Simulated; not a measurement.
## The stack of 2H-WS2 under 1T-CrSe2, shifted by a third of the diagonal under a gate

Wanted: Fermi level and gate voltage of the stack of 2H-WS2 under 1T-CrSe2, shifted by a third of the diagonal as it is charged.

Calculated with an electronic-structure code; plane-wave DFT, LDA, built-in PAW, in the first sound run; inputs show where later runs differ.

This is a report of a sequence of runs, with most program output left out.

## Step 1: The structure

The cell holds 6 atoms: 2 S, 1 W, 2 Se and 1 Cr. Cell: a = 3.195 Å, b = 3.195 Å, c = 50.594 Å, α = 90.0°, β = 90.0°, γ = 120.0°. Regions: layer 1: 2H-WS2, 3 atoms (2 S and 1 W); layer 2: 1T-CrSe2, 3 atoms (2 Se and 1 Cr). Vacuum lies along c.

## Step 2: Relaxation

The starting cell is a guess, so the in-plane lattice and the atoms are relaxed first, with the slab cut off from its images along the normal.

Contents of input.yaml:

```yaml
crystal:
  lattice:
    - [3.195, 0.0, 0.0]
    - [-1.5975, 2.7669511651, 0.0]
    - [0.0, 0.0, 50.5943453683]
  atoms:
    - { symbol: S, position: [0.3333333333, 0.6666666667, 0.4032071144] }
    - { symbol: W, position: [0.0, 0.0, 0.4375550263] }
    - { symbol: S, position: [0.3333333333, 0.6666666667, 0.4719029382] }
    - { symbol: Se, position: [0.0, 0.0, 0.5321863548] }
    - { symbol: Cr, position: [0.3333333333, 0.6666666667, 0.5644896202], spin: 3.0 }
    - { symbol: Se, position: [0.6666666667, 0.3333333333, 0.5967928856] }
  periodic: [true, true, false]
magnetization:
  spin_polarized: true
kpoints:
  mp_grid: { grid: [12, 12, 1] }
hamiltonian:
  xc: lda
scf:
  occupations: { method: fermi_dirac, width: 0.05 }
  convergence: { dr2_threshold: 1.0e-09 }
relax:
  f_tol: 0.004
  max_steps: 90
  cell: {}
output:
  write_potential: true
  write_density: true
  volumetric_format: npy
```

On the command line:

```console
> dft run input.yaml --threads 4 --pin off --max-ram 12288MiB --backend cpu --events-out ev --progress --plain --runs-dir out
```

Wall time 4.3 min (4 threads of Arm Neoverse V1, shared host); peak memory 1.2 GiB.

Relaxation path:

```
step  energy less that of the first step (eV)  largest force component (eV/Å)  volume (Å³)
   1                                   0.0000                          3.1794       447.27
   2                                  -0.8326                          0.3952       439.92
   3                                  -0.8818                          0.0443       423.07
   4                                  -0.8871                          0.0432       427.37
   5                                  -0.8889                          0.0279       428.65
   6                                  -0.8890                          0.0566       427.87
   7                                  -0.8892                          0.0011       427.74
  8*                                  -0.8882                          0.0013       427.74
```

Relaxation steps marked * repeat the geometry before them on a plane-wave basis chosen anew for their cell, so energy and pressure can jump there.

The run keeps the 6 symmetry operations that it works with, so distortions that break them were not tested.

```
cell as run  before  after  change
      a (Å)   3.195  3.124  -2.2 %
      b (Å)   3.195  3.124  -2.2 %
```

The atoms that moved most (Å, along periodic axes as changes of fractional coordinates times the final cell, across vacuum about the mean position):

```
atom     dx     dy      dz  length
  S1  0.000  0.000   0.310   0.310
 Se6  0.000  0.000  -0.200   0.200
 Cr5  0.000  0.000  -0.134   0.134
  W2  0.000  0.000   0.133   0.133
 Se4  0.000  0.000  -0.069   0.069
  S3  0.000  0.000  -0.041   0.041
```

Final coordinates:

```xyz
6
Lattice="3.1244 0.0000 0.0000 -1.5622 2.7058 0.0000 0.0000 0.0000 50.5943" Properties=species:S:1:pos:R:3
S     0.0000    1.8039   20.7103
W     0.0000    0.0000   22.2709
S     0.0000    1.8039   23.8351
Se    0.0000    0.0000   26.8567
Cr    0.0000    1.8039   28.4265
Se    1.5622    0.9019   29.9939
```

Numbers from this step:

```
energy at zero smearing : -25962.3186 eV
```

The lattice constant a goes from 3.195 to 3.124 Å.

## Step 3: Gated layer, added electrons 0, start network

The slab is cut off from its images along the normal. A charged sheet stands for each gate, the layer takes the opposite charge, and a barrier ahead of the sheet keeps electrons from leaking to it. The uncharged case sets the zero; a dense mesh is needed because few carriers fill a small part of the zone.

The cell differs from the one that the last finished run ended in (c 50.594 → 49.084 Å).

Contents of input.yaml:

```yaml
crystal:
  lattice:
    - [3.124433937, 0.0, 0.0]
    - [-1.5622169685, 2.7058391619, 0.0]
    - [0.0, 0.0, 49.0836219638]
  atoms:
    - { symbol: S, position: [0.3333333333, 0.6666666667, 0.4054305531] }
    - { symbol: W, position: [0.0, 0.0, 0.4372262659] }
    - { symbol: S, position: [0.3333333333, 0.6666666667, 0.4690937199] }
    - { symbol: Se, position: [0.0, 0.0, 0.5306531627] }
    - { symbol: Cr, position: [0.3333333333, 0.6666666667, 0.5626354233] }
    - { symbol: Se, position: [0.6666666667, 0.3333333333, 0.5945694469] }
  periodic: [true, true, false]
  symmetry: { detect: true }
kpoints:
  mp_grid: { grid: [54, 54, 1] }
  band_path:
    path: [[0, 0, 0], [0.5, 0, 0], [0.33333333, 0.33333333, 0], [0, 0, 0]]
    npoints: 16
hamiltonian:
  xc: lda
scf:
  occupations: { method: fermi_dirac, width: 0.02585 }
  convergence: { dr2_threshold: 1.0e-10 }
output:
  forces: true
  eigenvalues: true
  dos: { projected: true, e_range: [-3, 3], de: 0.01 }
  write_potential: true
  write_density: true
  volumetric_format: npy
  elf: true
external_charges:
  - { charge: 0, barrier: 10, axis: 3, height: 32.184, sigma: 0.25 }
```

Run time: 4.9 min. Hardware: 4 threads; peak memory 3.1 GiB.

This step gave:

- energy at zero smearing: -25962.3078 eV
- potential beyond the upper barrier and gate, less the barrier, from the Fermi level: 4.703 eV

Running mean over a fixed 2.6 Å (it still follows the layers) of the planar mean; beyond a gate it holds the 10 eV model barrier. Electron's electrostatic potential energy less the Fermi level against z:

z (Å), electron's electrostatic potential energy less the Fermi level (eV) and a bar from the least value:
```
        4        4.9 ###################
        5        4.9 ###################
        6        4.9 ###################
        7        4.9 ###################
        8        4.9 ###################
        9        4.9 ###################
       10        4.9 ###################
       11        4.9 ###################
       12        4.9 ###################
       13        4.9 ###################
       14        4.9 ###################
       15        4.9 ###################
       16        4.9 ###################
       17        4.9 ###################
       18        3.9 ##################
       19       -1.1 #############
       20       -7.3 ######
       21      -12.4 
       22      -12.4 
       23       -6.7 ######
       24       -1.5 ############
       25       -0.7 #############
       26       -4.5 #########
       27       -8.1 #####
       28       -8.1 #####
       29       -5.7 #######
       30       -1.0 #############
       31        3.8 ##################
       32        8.9 ########################
       33       12.8 ############################
       34       14.7 ##############################
       35       14.7 ##############################
       36       14.7 ##############################
       37       14.7 ##############################
       38       14.7 ##############################
       39       14.7 ##############################
       40       14.7 ##############################
       41       14.7 ##############################
       42       14.7 ##############################
       43       14.7 ##############################
       44       14.7 ##############################
       45       14.7 ##############################
```

The density of states has structure finer than the step of the table below, so its rows give means over 0.1 eV, whole bins alone (the curve runs from -3 to 1.99 eV). Peaks (eV: height): -2.85: 8.61, -2.62: 10.2, 0.23: 10.5, 0.59: 21.0, 1.30: 7.20, 1.62: 7.81, 1.86: 11.8.

Density of states against energy, zero at the Fermi level; means over each step:

```
energy (eV)  density of states (states/eV a cell)
       -2.9                                  6.76
       -2.8                                  6.80
       -2.7                                  5.69
       -2.6                                  7.65
       -2.5                                  5.64
       -2.4                                  3.22
       -2.3                                  3.11
       -2.2                                  3.36
       -2.1                                  3.83
       -2.0                                  5.16
       -1.9                                  4.72
       -1.8                                  3.73
       -1.7                                  3.55
       -1.6                                  3.21
       -1.5                                  2.64
       -1.4                                  2.39
       -1.3                                  2.77
       -1.2                                  2.07
       -1.1                                  2.12
       -1.0                                  2.68
       -0.9                                  3.20
       -0.8                                  3.64
       -0.7                                  2.36
       -0.6                                  1.83
       -0.5                                  1.35
       -0.4                                  1.21
       -0.3                                  1.07
       -0.2                                 0.921
       -0.1                                 0.766
        0.0                                  1.61
        0.1                                  3.09
        0.2                                  5.98
        0.3                                  5.35
        0.4                                  2.99
        0.5                                  3.94
        0.6                                  10.9
        0.7                                  1.54
        0.8                                 0.999
        0.9                                 0.816
        1.0                                  1.23
        1.1                                  3.57
        1.2                                  3.91
        1.3                                  4.93
        1.4                                  3.90
        1.5                                  4.18
        1.6                                  4.83
        1.7                                  6.03
        1.8                                  6.32
        1.9                                  6.44
```

Projected DOS per atom over height of the atomic layer and energy from the Fermi level. Layers: S W S Se Cr Se from below.

Values in states/eV, 22 rows by 6 columns, each cell a mean:
```
0.80 2.88 0.82 0.31 0.69 0.35
0.68 2.20 0.57 0.36 0.87 0.35
0.46 1.35 0.35 0.34 0.87 0.37
0.41 1.25 0.37 0.54 0.79 0.65
0.06 0.29 0.07 0.29 0.40 0.33
0.01 0.03 0.02 0.38 1.01 0.38
0.02 0.07 0.04 0.68 4.93 0.71
0.01 0.06 0.03 0.57 4.06 0.57
0.01 0.04 0.01 0.37 1.65 0.35
0.00 0.00 0.00 0.12 0.62 0.11
0.00 0.01 0.00 0.18 0.82 0.18
0.01 0.07 0.05 0.31 1.20 0.26
0.01 0.06 0.06 0.47 2.30 0.39
0.03 0.17 0.04 0.39 1.26 0.39
0.14 0.70 0.17 0.22 0.89 0.28
0.22 0.95 0.24 0.28 0.78 0.30
0.41 1.36 0.41 0.36 0.70 0.36
0.76 1.62 0.55 0.57 0.57 0.60
0.55 0.67 0.43 0.57 0.55 0.58
0.78 0.31 0.82 0.76 0.78 0.75
0.88 0.41 0.92 1.13 1.98 1.15
1.07 0.57 0.98 1.37 1.19 1.39
```
Columns: height of the atomic layer (Å) from 19.9 to 29.2 (not evenly spaced); rows upwards: energy from the Fermi level (eV) from -2.98 to 1.97.

The electronic bands at the labelled points (eV, zero at the Fermi level):

```
  point  band 33  band 34  band 35  band 36  band 37  band 38  band 39  band 40
      Γ    -1.25    -0.80    -0.80    -0.58     1.29     1.29     1.99     1.99
halfway    -2.13    -1.96    -1.32    -1.20     0.33     0.92     1.26     1.63
      M    -2.19    -2.01    -1.64    -1.01     0.20     0.65     2.02     2.41
halfway    -3.18    -2.92    -1.50    -0.49     0.31     0.53     1.54     1.69
      K    -3.32    -3.28    -1.07     0.11     0.13     0.25     0.94     1.76
halfway    -2.33    -1.95    -1.88    -0.70     0.16     0.55     1.08     1.58
      Γ    -1.25    -0.80    -0.80    -0.58     1.29     1.29     1.99     1.99
```

Electrostatic potential energy in the ca plane at fractional y = 0.667, with atoms of S and Cr within 0.2 Å of it. With pseudopotentials it is smooth inside the atoms' cores, unlike the true potential.

Ten even steps from '0' (-45 eV) to '9' (0 eV), each cell a mean:
```
99999999999999999999987544688999999865688888
99999999999999999999987544688999999865688888
99999999999999999998777766787789999887787678
99999999999999999973136888752148999998863115
99999999999999999840104788610116999999840001
99999999999999999830103788611116999999840001
99999999999999999962026888741137999998862014
99999999999999999987677766777789999887887667
```
Columns run along c (16.0 Å, from fractional 0.26 to 0.58 of the cell; values clipped at the 3rd and 97th percentile), rows up along a (3.1 Å). Atoms in or near the plane, at fractional coordinates: S at (0.41, 0.33), S at (0.47, 0.33), Cr at (0.56, 0.33).

ELF in the ca plane at fractional y = 0.667, with atoms of S and Cr within 0.2 Å of it. It is the smooth field of the valence electrons, not physical close to the nuclei.

Values, 5 rows by 16 columns, each cell a mean:
```
0.00 0.00 0.00 0.00 0.00 0.01 0.11 0.27 0.24 0.25 0.27 0.09 0.43 0.71 0.51 0.37
0.00 0.00 0.00 0.00 0.00 0.11 0.47 0.63 0.31 0.30 0.62 0.36 0.30 0.64 0.38 0.25
0.00 0.00 0.00 0.00 0.03 0.44 0.89 0.58 0.50 0.48 0.58 0.79 0.09 0.28 0.38 0.57
0.00 0.00 0.00 0.00 0.04 0.51 0.91 0.38 0.50 0.49 0.38 0.84 0.08 0.20 0.44 0.70
0.00 0.00 0.00 0.00 0.01 0.22 0.70 0.77 0.40 0.38 0.76 0.56 0.21 0.53 0.33 0.27
```
Columns run along c (16.0 Å, from fractional 0.26 to 0.58 of the cell), rows up along a (3.1 Å). Atoms in or near the plane, at fractional coordinates: S at (0.41, 0.33), S at (0.47, 0.33), Cr at (0.56, 0.33).

Valence density in the ca plane at fractional y = 0.667, with atoms of S and Cr within 0.2 Å of it. It is the smooth field of the valence electrons, not physical close to the nuclei.

Ten steps, logarithmic in the rise over the least value, from '0' (0 e/Å³) to '9' (15 e/Å³), each cell a mean:
```
00000000112224432211000123332211223321000000
00000000112224432211000123332211223321000000
00000001233323322332100012222222223221000000
00000012344432223444310011222466422211000000
00000013433432234434421001123799632110000000
00000013433432234424421001123799731110000000
00000012444432233444310011223577422110000000
00000001233323323332110012222233222221000000
```
Columns run along c (16.0 Å, from fractional 0.34 to 0.66 of the cell), rows up along a (3.1 Å). Atoms in or near the plane, at fractional coordinates: S at (0.41, 0.33), S at (0.47, 0.33), Cr at (0.56, 0.33).

There is no gap.

## Step 4: Gated layer, added electrons 1×10¹³ per cm²

input.yaml: that of step 3 with these lines changed.

```diff
@@ -14,2 +14,3 @@
   symmetry: { detect: true }
+total_charge: -0.008454
 kpoints:
@@ -27,3 +28,2 @@
   eigenvalues: true
-  dos: { projected: true, e_range: [-3, 3], de: 0.01 }
   write_potential: true
@@ -31,4 +31,4 @@
   volumetric_format: npy
-  elf: true
 external_charges:
   - { charge: 0, barrier: 10, axis: 3, height: 32.184, sigma: 0.25 }
+  - { charge: 0.008454, axis: 3, height: 33.684, sigma: 0.42 }
```

The job ended after 4.7 min (4 threads; peak memory 3.1 GiB; 19 min of CPU time).

This step gave:

| Quantity | Value |
| --- | --- |
| energy at zero smearing | -25962.3450 eV |
| potential beyond the upper barrier and gate, less the barrier, from the Fermi level | 4.092 eV |

Electronic bands along the path, in eV, zero at the Fermi level:

```
  point  band 33  band 34  band 35  band 36  band 37  band 38  band 39  band 40
      Γ    -1.26    -0.81    -0.81    -0.58     1.29     1.29     1.99     1.99
halfway    -2.14    -1.96    -1.32    -1.21     0.32     0.92     1.26     1.63
      M    -2.19    -2.01    -1.65    -1.01     0.20     0.65     2.02     2.41
halfway    -3.19    -2.93    -1.50    -0.49     0.31     0.53     1.53     1.69
      K    -3.34    -3.28    -1.07     0.11     0.12     0.25     0.95     1.76
halfway    -2.33    -1.95    -1.89    -0.70     0.16     0.54     1.07     1.57
      Γ    -1.26    -0.81    -0.81    -0.58     1.29     1.29     1.99     1.99
```

Against the uncharged case this takes +0.61 V.

## Step 5: Gated layer, added electrons -1×10¹³ per cm²

input.yaml: that of step 4 with these lines changed.

```diff
@@ -14,3 +14,3 @@
   symmetry: { detect: true }
-total_charge: -0.008454
+total_charge: 0.008454
 kpoints:
@@ -33,2 +33,2 @@
   - { charge: 0, barrier: 10, axis: 3, height: 32.184, sigma: 0.25 }
-  - { charge: 0.008454, axis: 3, height: 33.684, sigma: 0.42 }
+  - { charge: -0.008454, axis: 3, height: 33.684, sigma: 0.42 }
```

Run time: 5.1 min. Hardware: 4 threads; peak memory 3.1 GiB.

The electronic bands at the labelled points (eV, zero at the Fermi level):

```
  point  band 33  band 34  band 35  band 36  band 37  band 38  band 39  band 40
      Γ    -1.25    -0.80    -0.80    -0.58     1.30     1.30     1.99     1.99
halfway    -2.12    -1.95    -1.32    -1.20     0.33     0.93     1.27     1.63
      M    -2.19    -2.01    -1.64    -1.00     0.20     0.65     2.02     2.41
halfway    -3.17    -2.91    -1.50    -0.48     0.31     0.53     1.55     1.69
      K    -3.31    -3.28    -1.07     0.12     0.14     0.25     0.94     1.77
halfway    -2.33    -1.95    -1.87    -0.69     0.17     0.55     1.08     1.58
      Γ    -1.25    -0.80    -0.80    -0.58     1.30     1.30     1.99     1.99
```

Against the uncharged case this takes -0.61 V.

## Step 6: Gated layer, added electrons 3×10¹³ per cm²

input.yaml: that of step 5 with these lines changed.

```diff
@@ -14,3 +14,3 @@
   symmetry: { detect: true }
-total_charge: 0.008454
+total_charge: -0.025363
 kpoints:
@@ -33,2 +33,2 @@
   - { charge: 0, barrier: 10, axis: 3, height: 32.184, sigma: 0.25 }
-  - { charge: -0.008454, axis: 3, height: 33.684, sigma: 0.42 }
+  - { charge: 0.025363, axis: 3, height: 33.684, sigma: 0.42 }
```

It took 5.1 min on 4 threads; peak memory 3.1 GiB; 20 min of CPU time.

The electronic bands at the labelled points (eV, zero at the Fermi level):

```
  point  band 33  band 34  band 35  band 36  band 37  band 38  band 39  band 40
      Γ    -1.27    -0.81    -0.81    -0.58     1.28     1.28     1.99     1.99
halfway    -2.15    -1.96    -1.33    -1.21     0.31     0.91     1.26     1.63
      M    -2.18    -2.01    -1.66    -1.02     0.19     0.64     2.02     2.41
halfway    -3.21    -2.94    -1.49    -0.50     0.31     0.52     1.52     1.69
      K    -3.38    -3.28    -1.07     0.10     0.12     0.24     0.95     1.75
halfway    -2.33    -1.95    -1.91    -0.71     0.15     0.53     1.08     1.56
      Γ    -1.27    -0.81    -0.81    -0.58     1.28     1.28     1.99     1.99
```

Against the uncharged case this takes +1.82 V.

## Step 7: Gated layer, added electrons -3×10¹³ per cm²

input.yaml: that of step 6 with these lines changed.

```diff
@@ -14,3 +14,3 @@
   symmetry: { detect: true }
-total_charge: -0.025363
+total_charge: 0.025363
 kpoints:
@@ -33,2 +33,2 @@
   - { charge: 0, barrier: 10, axis: 3, height: 32.184, sigma: 0.25 }
-  - { charge: 0.025363, axis: 3, height: 33.684, sigma: 0.42 }
+  - { charge: -0.025363, axis: 3, height: 33.684, sigma: 0.42 }
```

Elapsed: 4.9 min, on 4 threads; peak memory 3.1 GiB.

Electronic bands along the path, in eV, zero at the Fermi level:

```
  point  band 33  band 34  band 35  band 36  band 37  band 38  band 39  band 40
      Γ    -1.23    -0.79    -0.79    -0.57     1.32     1.32     1.99     1.99
halfway    -2.10    -1.94    -1.31    -1.18     0.35     0.94     1.27     1.63
      M    -2.19    -2.01    -1.62    -0.98     0.20     0.66     2.02     2.41
halfway    -3.16    -2.89    -1.50    -0.47     0.32     0.54     1.56     1.69
      K    -3.28    -3.27    -1.07     0.13     0.15     0.26     0.95     1.78
halfway    -2.33    -1.95    -1.85    -0.68     0.18     0.57     1.08     1.59
      Γ    -1.23    -0.79    -0.79    -0.57     1.32     1.32     1.99     1.99
```

Against the uncharged case this takes -1.85 V.

[end of part 1 of 2]

[Logs are printed without paths, hosts, clocks, repeated set-up lines and the standing remarks that a program may print on its own settings, such as how far it seeks lower states.]

[Hosts, paths, dates, database ids (printed as entryN), source tags and the programs' standing remarks are cut or masked in the printed files.]

[Maps of the electrostatic potential energy from the program leave out the sawtooth potential of an applied field or a dipole correction, so their vacuum need not be flat; planar profiles and work functions include it.]

[The density of states shown here was stored with 400 of the rows of the run's finer table, so its peaks can read low, often by over a quarter, or be missed, and its means over a window can be off by a tenth or more.]
